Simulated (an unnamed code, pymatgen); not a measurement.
## An unknown phase: cell and symmetry from its lines

A single-phase powder gives the lines below with neutrons of λ = 2.52 Å. It contains V and Sc. Its calculated density is 4.07 g/cm³.

Simulated with pymatgen: kinematic powder neutron diffraction, constant wavelength, bound coherent scattering lengths of natural elements, Lorentz factor 1/(sin² θ cos θ), nuclear scattering alone; no thermal factor. Listed are lines of intensity 0.1 or more between 5° and 150°.

```csv
2θ (°),d (Å),I
43.571,3.3950,75.1
63.318,2.4006,72.3
80.005,1.9601,40.5
95.850,1.6975,23.0
112.173,1.5183,100.0
130.760,1.3860,98.5
```

Find the lattice, the cell and the symmetry.

Take 1/d² = (2 sin θ/λ)² for each line. The values are whole multiples N of one number, 0.086760 Å⁻², so the metric is cubic with N = h² + k² + l².

```
 2θ (°)  1/d² (Å⁻²)  N  hkl  a = d√N (Å)
 43.571     0.08676  1  100       3.3950
 63.318     0.17352  2  110       3.3950
 80.005     0.26028  3  111       3.3950
 95.850     0.34704  4  200       3.3950
112.173     0.43380  5  210       3.3950
130.760     0.52056  6  211       3.3950
```

Cell: a = 3.3950 Å; volume 39.1 Å³.

In the true structure no condition holds for general hkl: the lattice is primitive. The space group sets no further condition on zones or rows. Absences alone leave P23, Pm-3, P432, P-43m and Pm-3m; intensities must choose among them.

The cell's mass is ρV/1.6605 = 96 u, which 1 × ScV (95.90 u each) matches.

The pattern was computed from this structure, ScV, Pm-3m (no. 221):

| site | atom | x | y | z |
| --- | --- | --- | --- | --- |
| 1a | V | 0 | 0 | 0 |
| 1b | Sc | 1/2 | 1/2 | 1/2 |

The structure is made up (other elements in a known structure type) and was relaxed with DFT (PBE) in that symmetry; it need not be stable.

Wall times of the underlying runs (ScV), all on 4 threads of Arm Neoverse V1, shared host:

| program | run | level | atoms | k-mesh | cutoff | wall time |
| --- | --- | --- | --- | --- | --- | --- |
| pymatgen | neutron powder pattern | – | – | – | – | 1.7 s |
| unnamed code | cell relaxation | PBE, spin-polarised | 2 | 8×8×8 | 420 eV | 7.1 s |

[Logs are printed without paths, hosts, clocks, repeated set-up lines and the standing remarks that a program may print on its own settings, such as how far it seeks lower states.]

[A formula made up here can match a known compound.]
